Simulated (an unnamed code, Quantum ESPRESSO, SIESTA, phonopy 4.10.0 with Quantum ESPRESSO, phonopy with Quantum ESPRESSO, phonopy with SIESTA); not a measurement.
## MgPbS3 (Pm-3m): converging finite-displacement phonons: force constants by phonopy, Quantum ESPRESSO LDA (own cell)

phonopy 4.10.0 with Quantum ESPRESSO 7.5; DFT LDA, plane waves, GBRV ultrasoft pseudopotentials.

The structure was built from a prototype and need not be the compound's stable phase.

It takes space group Pm-3m (No. 221, cubic). The conventional cell has a = 5.030 Å, b = 5.030 Å, c = 5.030 Å, α = 90.00°, β = 90.00°, γ = 90.00°. Nearest to Mg lie 12 S at 3.56 Å. Nearest to Pb lie 6 S at 2.51 Å. Nearest to S lie 2 Pb at 2.51 Å. Farther neighbours and most contacts between anions are not listed.

Numbers from this step:

| Quantity | Value |
| --- | --- |
| highest optical zone-centre mode (no LO-TO term) | 366.8 cm⁻¹ |
| lowest optical zone-centre mode | -200.0 cm⁻¹ |

No LO-TO term; unit eigenvectors of the mass-weighted matrix. The modes at Γ (shares of kinetic energy by element, %) (negative means imaginary):

```
mode  frequency (cm⁻¹)  symmetry  Mg %  Pb %  S %
   1            -200.0       T1u    66     0   34
   2            -200.0       T1u    66     0   34
   3            -200.0       T1u    66     0   34
   4            -183.7       T2u     0     0  100
   5            -183.7       T2u     0     0  100
   6            -183.7       T2u     0     0  100
   7             -16.6       T1u    27    28   45
   8             -16.6       T1u    27    28   45
   9             -16.6       T1u    27    28   45
  10               0.0       T1u     7    63   29
  11               0.0       T1u     7    63   29
  12               0.0       T1u     7    63   29
  13             366.8       T1u     0     8   92
  14             366.8       T1u     0     8   92
  15             366.8       T1u     0     8   92
```

Displacements in mode 3 (-200.0 cm⁻¹), the largest set to 1:
```
Mg1  0.13  0.30  1.00
Pb2  0.00  0.01  0.03
S3  -0.06 -0.13 -0.05
S4  -0.06 -0.01 -0.44
S5  -0.01 -0.13 -0.44
```

Displacements in mode 8 (-16.6 cm⁻¹), the largest set to 1:
```
Mg1  0.83 -0.04 -1.00
Pb2 -0.29  0.01  0.35
S3   0.66 -0.03  0.09
S4   0.66  0.00 -0.80
S5  -0.07 -0.03 -0.80
```

The lowest optical mode at Γ is imaginary, 200i cm⁻¹.

**Question.** Which input gives these results?

The system, level and task follow from the heading and the kind of results. Meshes, cutoffs and thresholds can't be read from the results; these are the ones that the run used.

Input file phonons.py:

```python
import numpy as np
import phonopy

ph = phonopy.load('phonopy_disp.yaml', produce_fc=False, is_nac=False)
f = np.load('forces.npy')
ph.forces = f - f.mean(axis=1, keepdims=True)
ph.produce_force_constants()
ph.symmetrize_force_constants()
ph.run_qpoints([[0, 0, 0]])
print('THz', np.round(ph.qpoints.frequencies[0], 3))
ph.set_irreps([0, 0, 0], degeneracy_tolerance=0.05)
ph.show_irreps()
```

Launch:

```bash
> python phonons.py
```

The run (Quantum ESPRESSO, forces on displaced supercells, LDA, MgPbS3, 5 atoms, k-mesh 8×8×8, supercell 1×1×1) took 3.3 min on 4 threads of AMD EPYC 9B14 (Zen 4), shared host.

[Host names and launcher messages were left out of these logs when they were recorded.]

[Logs are printed without paths, hosts, clocks, repeated set-up lines and the standing remarks that a program may print on its own settings, such as how far it seeks lower states.]

[Hosts, paths, dates, database ids (printed as entryN), source tags and the programs' standing remarks are cut or masked in the printed files.]
